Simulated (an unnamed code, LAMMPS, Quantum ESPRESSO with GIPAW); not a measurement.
# Melt-quench, DFT and GIPAW on a model aluminate glass

Which local units give which NMR lines? A small periodic model is made and every site computed. The system is an aluminate glass of 26 atoms, Al8Ba3O15.

## Step 1: Making the glass

A disordered network takes many picoseconds of dynamics to form, which is cheap only with a classical potential.

4 Al2O3 and 3 BaO are placed at random in a cube, melted at 3000 K and cooled at 20 K/ps under a pair potential with partial charges, then annealed from 600 K and put through a short minimisation. The parameters are a working set for making starting structures, not a validated force field for this composition.

Input file glass.data:

```
glass

26 atoms
3 atom types

0 7.2048 xlo xhi
0 7.2048 ylo yhi
0 7.2048 zlo zhi

Masses

1 26.982 # Al
2 137.327 # Ba
3 15.999 # O

Atoms # charge

1 1 1.8000 0.7792 2.2812 6.3049
2 1 1.8000 0.8323 0.5207 3.5590
3 1 1.8000 1.6977 2.8702 3.3613
4 1 1.8000 3.1587 4.4126 4.2602
5 1 1.8000 4.1496 0.5308 0.2000
6 1 1.8000 6.2129 3.8301 4.6017
7 1 1.8000 5.5174 5.2888 6.1697
8 1 1.8000 6.6313 2.6586 2.0724
9 2 1.2000 3.7374 1.9476 4.9537
10 2 1.2000 1.1964 6.6576 6.3245
11 2 1.2000 5.0202 6.1917 3.6493
12 3 -1.2000 2.0355 4.7052 7.0220
13 3 -1.2000 5.8206 6.8026 1.0934
14 3 -1.2000 1.4711 4.6727 2.5199
15 3 -1.2000 2.3349 2.0657 1.9056
16 3 -1.2000 5.9021 0.5364 3.3925
17 3 -1.2000 5.1126 3.4349 0.4878
18 3 -1.2000 0.8023 3.9357 0.9303
19 3 -1.2000 2.0430 0.3949 5.0877
20 3 -1.2000 0.1201 4.9519 6.8711
21 3 -1.2000 4.9678 3.5815 2.6689
22 3 -1.2000 5.7933 2.3136 5.6278
23 3 -1.2000 3.0463 5.6346 2.6824
24 3 -1.2000 2.3068 0.2273 0.2654
25 3 -1.2000 4.1372 0.0955 5.0753
26 3 -1.2000 1.2445 0.2253 1.7286
```

Input file in.glass:

```
units metal
atom_style charge
boundary p p p
read_data glass.data
pair_style hybrid/overlay coul/dsf 0.25 8.0 pedone 5.5
pair_coeff * * coul/dsf
pair_coeff 1 1 pedone 0 1 1 20 # Al-Al
pair_coeff 1 2 pedone 0 1 1 20 # Al-Ba
pair_coeff 1 3 pedone 0.361581 1.900442 2.164818 0.9 # Al-O
pair_coeff 2 2 pedone 0 1 1 20 # Ba-Ba
pair_coeff 2 3 pedone 0.065011 1.547596 3.39341 5 # Ba-O
pair_coeff 3 3 pedone 0.042395 1.379316 3.618701 22 # O-O
neigh_modify every 1 delay 0 check yes one 4000
minimize 1e-6 1e-6 300 3000
reset_timestep 0
timestep 0.001
velocity all create 3000 310 mom yes rot yes
thermo_style custom step temp pe press vol density
thermo 5000
fix 1 all nvt temp 3000 3000 0.1
run 20000
unfix 1
timestep 0.002
thermo 5625
dump 1 all custom 13500 quench.dump id type xs ys zs
dump_modify 1 sort id
fix 2 all nvt temp 3000 300 0.1
run 67500
unfix 2
undump 1
thermo 2500
fix 3 all npt temp 600 300 0.1 iso 1.0 1.0 1.0
run 15000
unfix 3
fix 4 all box/relax iso 0.0
minimize 1e-10 1e-8 2000 20000
write_dump all custom final.dump id type xs ys zs modify sort id
```

Started as:

```console
lmp -in in.glass -log none -nocite
```

Numbers of over 12 decimals in the logs are rounded to 6 here.

The program printed:

```text
LAMMPS
  orthogonal box = (0 0 0) to (7.2048 7.2048 7.2048)
  26 atoms
   Step          Temp          E_pair         E_mol          TotEng         Press
         0   0             -119.29622      0             -119.29622      509558.32
        68   0             -308.9735       0             -308.9735      -16323.368
Loop on 1 procs for 68 steps with 26 atoms
Minimization stats:
  Stopping criterion = energy tolerance
  Energy initial, next-to-last, final =
     -119.296215655341  -308.973335087031  -308.973497914247
   Step          Temp          PotEng         Press          Volume        Density
         0   3000          -308.9735       11363.843      373.99499      3.8531323
      5000   4171.0188     -298.44633      21759.548      373.99499      3.8531323
     10000   3145.6296     -300.38811      29938.286      373.99499      3.8531323
     15000   3620.6602     -299.91978      60725.558      373.99499      3.8531323
     20000   2466.1584     -298.6693       6972.6752      373.99499      3.8531323
Loop on 1 procs for 20000 steps with 26 atoms
   Step          Temp          PotEng         Press          Volume        Density
     20000   2466.1584     -298.6693       6972.6752      373.99499      3.8531323
     22500   2721.5143     -300.21949     -9206.4971      373.99499      3.8531323
     28125   3051.6867     -300.9427       9339.5571      373.99499      3.8531323
     33750   3065.6611     -300.44585      5076.3799      373.99499      3.8531323
     39375   2388.4923     -302.31455      15206.371      373.99499      3.8531323
     45000   1962.7644     -301.54685      22557.333      373.99499      3.8531323
     50625   1564.3422     -305.49944     -26320.983      373.99499      3.8531323
     56250   1316.2117     -302.92822     -14195.319      373.99499      3.8531323
     61875   1428.7133     -304.74872      13161.107      373.99499      3.8531323
     67500   932.68975     -307.04535     -18015.563      373.99499      3.8531323
     73125   896.64397     -307.96254     -21979.961      373.99499      3.8531323
     78750   709.06002     -308.30867     -35298.346      373.99499      3.8531323
     84375   409.39881     -308.46739     -11035.242      373.99499      3.8531323
     87500   289.4988      -309.16993     -29205.922      373.99499      3.8531323
Loop on 1 procs for 67500 steps with 26 atoms
   Step          Temp          PotEng         Press          Volume        Density
     87500   289.4988      -309.16993     -29205.922      373.99499      3.8531323
     90000   683.00373     -308.94976     -14262.13       360.39396      3.9985471
     92500   445.86645     -308.3591      -4677.3975      368.37264      3.9119415
     95000   441.53016     -308.69459      15054.259      356.89513      4.0377469
     97500   366.17966     -309.35387      13580.28       352.67969      4.0860085
    100000   313.95808     -309.23051     -1820.8104      359.99559      4.0029718
    102500   227.45327     -309.52441     -17470.816      358.17547      4.0233136
Loop on 1 procs for 15000 steps with 26 atoms
WARNING: Energy due to 1 extra global DOFs will be included in minimizer energies
   Step          Temp          PotEng         Press          Volume        Density
    102500   227.45327     -309.52441     -17470.816      358.17547      4.0233136
    102602   227.45327     -310.36332      4468.2143      352.71577      4.0855905
Loop on 1 procs for 102 steps with 26 atoms
Minimization stats:
  Stopping criterion = energy tolerance
  Energy initial, next-to-last, final =
     -309.524409109853  -310.363317818587  -310.363317840083
```

## Step 2: Relaxation by DFT

Shieldings move by ppm for hundredths of an ångström, so the atoms must first be relaxed by DFT. The volume is held at that of the quench.

This step: DFT, PBE, plane-wave PAW, default files, scalar-relativistic, relaxation (unnamed code).

Input file input.yaml:

```yaml
crystal:
  lattice:
    - [7.0654792623, 0.0, 0.0]
    - [0.0, 7.0654792623, 0.0]
    - [0.0, 0.0, 7.0654792623]
  atoms:
    - { symbol: Al, position: [0.61456, 0.933231, 0.677252] }
    - { symbol: Al, position: [0.368421, 0.407099, 0.131291] }
    - { symbol: Al, position: [0.018852, 0.605559, 0.326931] }
    - { symbol: Al, position: [0.296737, 0.960147, 0.414169] }
    - { symbol: Al, position: [0.964109, 0.191966, 0.532489] }
    - { symbol: Al, position: [0.286737, 0.234142, 0.772814] }
    - { symbol: Al, position: [0.635683, 0.773751, 0.127419] }
    - { symbol: Al, position: [0.384395, 0.569329, 0.531412] }
    - { symbol: Ba, position: [0.858513, 0.543937, 0.801428] }
    - { symbol: Ba, position: [0.756058, 0.184785, 0.173784] }
    - { symbol: Ba, position: [0.195459, 0.840679, 0.935837] }
    - { symbol: O, position: [0.273277, 0.468556, 0.719484] }
    - { symbol: O, position: [0.457221, 0.891448, 0.245514] }
    - { symbol: O, position: [0.568399, 0.707501, 0.591158] }
    - { symbol: O, position: [0.383752, 0.042907, 0.638005] }
    - { symbol: O, position: [0.757663, 0.072727, 0.550898] }
    - { symbol: O, position: [0.926166, 0.420564, 0.455216] }
    - { symbol: O, position: [0.6897, 0.893072, 0.907982] }
    - { symbol: O, position: [0.110494, 0.095832, 0.362307] }
    - { symbol: O, position: [0.191997, 0.728863, 0.462173] }
    - { symbol: O, position: [0.391892, 0.215119, 0.984702] }
    - { symbol: O, position: [0.423623, 0.395575, 0.36684] }
    - { symbol: O, position: [0.546103, 0.559308, 0.05108] }
    - { symbol: O, position: [0.050137, 0.171195, 0.76496] }
    - { symbol: O, position: [0.852386, 0.748629, 0.225087] }
    - { symbol: O, position: [0.143635, 0.512167, 0.13158] }
  symmetry: { detect: false }
kpoints:
  mp_grid: { grid: [2, 2, 2] }
scf:
  occupations: { method: fermi_dirac, width: 0.05 }
hamiltonian:
  xc: pbe
output:
  forces: true
  stress: true
relax:
  f_tol: 0.04
  max_steps: 100
  escape_saddle: false
```

Started as:

```console
dft run input.yaml --threads 4 --pin off --max-ram 8192MiB --backend cpu --events-out ev --progress --plain --runs-dir out
```

The program printed:

```text
Warning: output.stress: scf.convergence.dr2_threshold = 1e-7 eV (the SCF's general default) is looser than the 2.6e-9 eV advised for a printed stress (1e-10 eV for each atom of the cell: 26). What an SCF threshold leaves in a stress goes as its square root, and in the free energy as the threshold itself, and one threshold admits the most on a small cell: [figures from the program's tests cut] Every solve of this run  [...]
Engine: dft, aarch64-unknown-linux-gnu
Pseudopotentials: kind: paw
Pseudopotential: Al, paw, valence charge 3, recommended cutoff 420 eV (normal), Al.paw
Pseudopotential: Ba, paw, valence charge 10, recommended cutoff 420 eV (normal), Ba.paw
Pseudopotential: O, paw, valence charge 6, recommended cutoff 420 eV (normal), O.paw
Functional definition: PBE
  parameter kappa = 0.804
  parameter beta = 0.066725
  exchange = pbe_x(kappa = kappa, mu = beta*pi^2/3)
  correlation = pbe_c(beta = beta)
Crystal: 26 atoms, lattice volume = 352.716 Å³
Basis set: ecut = 420 eV, 6931 PW (Γ), exchange–correlation on 96×96×96 points (8 copies of the dense FFT grid, shifted against one another)
Bands: 98, of which v1, the nominal top of the filled ones, is band 72 counted from 1 (71 counted from 0)
Symmetry: 1 space group operations
k-points: 8
Non-local potential: Al, projectors of the file, l = 0: 2, l = 1: 2, l = 2: 1
Non-local potential: Ba, projectors of the file, l = 0: 3, l = 1: 2, l = 2: 2, l = 3: 2
Non-local potential: O, projectors of the file, l = 0: 2, l = 1: 2, l = 2: 1
PAW form: soft (Blöchl's): semilocal exchange-correlation on the pseudo side does not see the compensation charge
PAW one-centre angular grid: Al, 110 points (default); XC on 64 Gauss nodes
PAW one-centre angular grid: Ba, 194 points (default); XC on 64 Gauss nodes
PAW one-centre angular grid: O, 110 points (default); XC on 64 Gauss nodes
Initial density: superposition of atomic densities (neutral atoms: chi_scale 0, normalization atom), corrected by the library's trained network
Initial wavefunctions: pseudopotential atomic-orbital guess
Functional: x = pbe(κ = 0.804, μ = 0.219515), c = pbe(β = 0.066725)
SCF iter   1: F=—  HF=-30695.669889 eV  |F-HF|=—  |Δ(HF+E_count)|=         —  Δρ=1.80e-3  dr2=1.37e-2  ethr=1.77e-3  ⟨swp⟩=9.1  Hψ=4305  notcnv=0  defer=101
preconditioner: auto → Resta (q_TF=auto, 2.350 Å⁻¹)  ε∞=3.9  [insulator: Δε(μ)=3.183 eV  Ē_g=13.680 eV  σ=0.050 eV  W_gap=1.00  n_scr=80 (ndim 8)  ℏωp=23.2 eV  f_vac=0.024  D(μ)=0.00/eV (n_scr^D=0)  ε∞_Penn≈3.9]
SCF iter   2: F=—  HF=-30695.674650 eV  |F-HF|=—  |Δ(HF+E_count)|=   4.76e-3  Δρ=1.07e-3  dr2=3.70e-3  ethr=9.48e-6  ⟨swp⟩=2.6  Hψ=1370  notcnv=0  defer=120
SCF iter   3: F=—  HF=-30695.675752 eV  |F-HF|=—  |Δ(HF+E_count)|=   1.10e-3  Δρ=4.99e-4  dr2=9.71e-4  ethr=2.57e-6  ⟨swp⟩=2.1  Hψ=1022  notcnv=0  defer=120
SCF iter   4: F=—  HF=-30695.676042 eV  |F-HF|=—  |Δ(HF+E_count)|=   2.90e-4  Δρ=1.23e-4  dr2=6.57e-5  ethr=6.75e-7  ⟨swp⟩=2.0  Hψ=1058  notcnv=0  defer=120
iter 5 did not close the SCF: its close was put off for the readings that it lacked (scf_convergence_deferred on its scf_iter line)
SCF iter   5: F=-30695.676068 eV  HF=-30695.676066 eV  |F-HF|=1.84e-6  |Δ(HF+E_count)|=   2.43e-5  Δρ=5.35e-5  dr2=9.96e-6  ethr=4.56e-8  ⟨swp⟩=2.0  Hψ=995  notcnv=0  defer=120
SCF iter   6: F=-30695.676069 eV  HF=-30695.676072 eV  |F-HF|=3.19e-6  |Δ(HF+E_count)|=   5.66e-6  Δρ=4.20e-5  dr2=4.80e-6  ethr=6.92e-9  ⟨swp⟩=2.0  Hψ=2400  notcnv=0
SCF 1 converged in 6 iterations: F = -30695.676069 eV  dr2 = 4.80e-6
[...]
relax step   1: F+E_penalty+E_count = -30695.67606892 eV  Δ(F+E_penalty+E_count) = +0.000e0 eV  max|allowed force component| = 1.572e0 eV/Å  Δτ_max = 0.0000 Å  (6 SCF iters, dr2 threshold 4.00e-5 eV, accepted)
[...]
relax step   8: F+E_penalty+E_count = -30697.30963199 eV  Δ(F+E_penalty+E_count) = +1.771e-2 eV  max|allowed force component| = 4.354e-1 eV/Å  Δτ_max = 0.1735 Å  (7 SCF iters, dr2 threshold 7.51e-6 eV, rejected (line search))
[...]
relax step  10: F+E_penalty+E_count = -30697.33903999 eV  Δ(F+E_penalty+E_count) = -1.384e-3 eV  max|allowed force component| = 1.200e-2 eV/Å  Δτ_max = 0.0122 Å  (7 SCF iters, accepted)
SCF converged after 7 iterations
Free energy (F): -30697.339040 eV
Harris-Foulkes:  -30697.339040 eV  (|F-HF|=2.58e-9)
Internal energy: -30697.339040 eV  (E = F + TS)
E sigma→0 (E₀):  -30697.339040 eV
Fermi energy:    7.776274 eV
--- Per-component energies (eV) ---
  E_band       = -220.016511
  E_kinetic    = 3390.192271
  E_local      = -7004.403325  (includes V_loc(G=0)·N_el)
  E_nonlocal   = 973.318539
  E_hartree    = 2593.509143
  E_xc         = -1953.355980
  E_vxc        = -2082.301300  (∫ρ·V_xc dr)
  E_paw        = -21798.498469  (= ΣΔE_a)
  E_vpaw       = -683.875078  (= ΣTr[D̂ρ^β])
  E_aug_tail   = 0.037595  (compensation charges beyond the density's cutoff)
  E_ewald      = -6898.138815
  E_smearing   = -0.000000  (= −TS)
  E_closure    = -0.000000  (closes the sum)
  Σ components = -30697.339040   (vs F -30697.339040, Δ=0.00e0)
--- Forces (eV/Å), atoms counted from 1 ---
  atom   1  Al     0.00906291     0.00032772    -0.00102909
  atom   2  Al    -0.00768787     0.00411994    -0.00025057
  atom   3  Al    -0.00203646     0.00081788    -0.00008223
  atom   4  Al    -0.00586245     0.00038511    -0.00137363
  atom   5  Al     0.00242425    -0.00076481     0.00087982
  atom   6  Al    -0.00493513    -0.00893342    -0.00398757
  atom   7  Al     0.00563794     0.00756997     0.00269406
  atom   8  Al    -0.01112556     0.00747686    -0.00506345
  atom   9  Ba     0.00911005    -0.00197877    -0.00340071
  atom  10  Ba    -0.00427250    -0.00365861     0.00368512
  atom  11  Ba    -0.00745475    -0.00891392     0.00132891
  atom  12  O      0.00645809     0.00098275    -0.00672390
  atom  13  O      0.00805915     0.00293382    -0.00460190
  atom  14  O     -0.00366250     0.00036203     0.00079220
[...]
atom  22  O      0.00130739     0.00040110     0.00613729
  atom  23  O     -0.00125599    -0.00385113     0.00129129
  atom  24  O      0.01035313     0.00579071    -0.00060736
  atom  25  O      0.00266458    -0.00025125     0.00013440
  atom  26  O     -0.00120558     0.00140218    -0.00172111
  max |Σ_I F_I| component: 1.09e-4 eV/Å
--- Stress (GPa, compression-positive) ---
        5.130823       1.028070       0.900653
        1.028089       8.992407      -2.190660
        0.900645      -2.190668       5.860828
  P = ⅓ Tr σ = 6.6614 GPa (66.614 kbar)
--- Relaxed structure (10 steps of the walk, 9 accepted, 0 SCFs on fresh bases) ---
  F+E_penalty+E_count = -30697.33903999 eV   max|allowed force component| = 1.200e-2 eV/Å
  atoms:
    - { symbol: Al, position: [0.624085, 0.924922, 0.683077] }
    - { symbol: Al, position: [0.355750, 0.437694, 0.102394] }
    - { symbol: Al, position: [0.019673, 0.598949, 0.317164] }
    - { symbol: Al, position: [0.301784, 0.937286, 0.425529] }
    - { symbol: Al, position: [0.971462, 0.176546, 0.522885] }
    - { symbol: Al, position: [0.296934, 0.229795, 0.769659] }
    - { symbol: Al, position: [0.640407, 0.762934, 0.121082] }
    - { symbol: Al, position: [0.399954, 0.561724, 0.529667] }
    - { symbol: Ba, position: [0.870982, 0.526613, 0.786896] }
    - { symbol: Ba, position: [0.688902, 0.195327, 0.198714] }
    - { symbol: Ba, position: [0.124088, 0.919178, 1.013213] }
    - { symbol: O, position: [0.313274, 0.467472, 0.736684] }
    - { symbol: O, position: [0.458060, 0.888196, 0.238471] }
    - { symbol: O, position: [0.598796, 0.697375, 0.589303] }
    - { symbol: O, position: [0.388162, 0.023944, 0.649953] }
    - { symbol: O, position: [0.746897, 0.082602, 0.542596] }
    - { symbol: O, position: [0.923915, 0.409230, 0.441450] }
    - { symbol: O, position: [0.711438, 0.902405, 0.916289] }
    - { symbol: O, position: [0.115011, 0.077133, 0.349459] }
    - { symbol: O, position: [0.194214, 0.711751, 0.469405] }
    - { symbol: O, position: [0.366300, 0.205722, 1.004883] }
    - { symbol: O, position: [0.416072, 0.399196, 0.345802] }
    - { symbol: O, position: [0.579796, 0.538906, 0.035003] }
    - { symbol: O, position: [0.051173, 0.181076, 0.758333] }
    - { symbol: O, position: [0.857668, 0.766357, 0.237111] }
    - { symbol: O, position: [0.131173, 0.545753, 0.096791] }
```

Run time: 37 s. Hardware: 4 threads of Arm Neoverse V1, shared host; peak memory 1.1 GiB; 2.4 min of CPU time.

The steps of the relaxation:

```
step  energy less that of the first step (eV)  largest force component (eV/Å)
   1                                   0.0000                          1.5716
   2                                  -0.8358                          1.0812
   3                                  -1.2345                          0.5768
   4                                  -1.4354                          0.2020
   5                                  -1.5187                          0.1990
   6                                  -1.5890                          0.1670
   7                                  -1.6513                          0.1203
   8                                  -1.6336                          0.4354
   9                                  -1.6616                          0.0557
  10                                  -1.6630                          0.0120
```

Relaxation step 8 was tried and not accepted.

The atoms that moved most (Å):

```
atom      dx      dy      dz  length
Ba11  -0.504   0.555   0.547   0.928
Ba10  -0.474   0.074   0.176   0.512
 O26  -0.088   0.237  -0.246   0.353
 Al2  -0.090   0.216  -0.204   0.311
 O12   0.283  -0.008   0.122   0.308
 O23   0.238  -0.144  -0.114   0.301
 O21  -0.181  -0.066   0.143   0.240
 O14   0.215  -0.072  -0.013   0.227
```

The relaxed structure:

```xyz
26
Lattice="7.0655 0.0000 0.0000 0.0000 7.0655 0.0000 0.0000 0.0000 7.0655" Properties=species:S:1:pos:R:3 pbc="T T T"
Al    4.4095    6.5350    4.8263
Al    2.5135    3.0925    0.7235
Al    0.1390    4.2319    2.2409
Al    2.1322    6.6224    3.0066
Al    6.8638    1.2474    3.6944
Al    2.0980    1.6236    5.4380
Al    4.5248    5.3905    0.8555
Al    2.8259    3.9689    3.7424
Ba    6.1539    3.7208    5.5598
Ba    4.8674    1.3801    1.4040
Ba    0.8767    6.4944    7.1588
O     2.2134    3.3029    5.2050
O     3.2364    6.2755    1.6849
O     4.2308    4.9273    4.1637
O     2.7426    0.1692    4.5922
O     5.2772    0.5836    3.8337
O     6.5279    2.8914    3.1191
O     5.0267    6.3759    6.4740
O     0.8126    0.5450    2.4691
O     1.3722    5.0289    3.3166
O     2.5881    1.4535    7.1000
O     2.9397    2.8205    2.4433
O     4.0965    3.8076    0.2473
O     0.3616    1.2794    5.3580
O     6.0598    5.4147    1.6753
O     0.9268    3.8560    0.6839
```

(Continued in part 2 of 3.)

[Banner, clock, file and message-heading lines were taken out of the pw.x and gipaw.x logs.]

[Logs are printed without paths, hosts, clocks, repeated set-up lines and the standing remarks that a program may print on its own settings, such as how far it seeks lower states.]

[Hosts, paths, dates, database ids (printed as entryN), source tags and the programs' standing remarks are cut or masked in the printed files.]

[Where a shifted k mesh is named, it is that of the shielding runs; field gradients and relaxations by the unnamed code can have run on the unshifted mesh.]

[This study's Quantum ESPRESSO runs used a patched development version (8.0dev).]
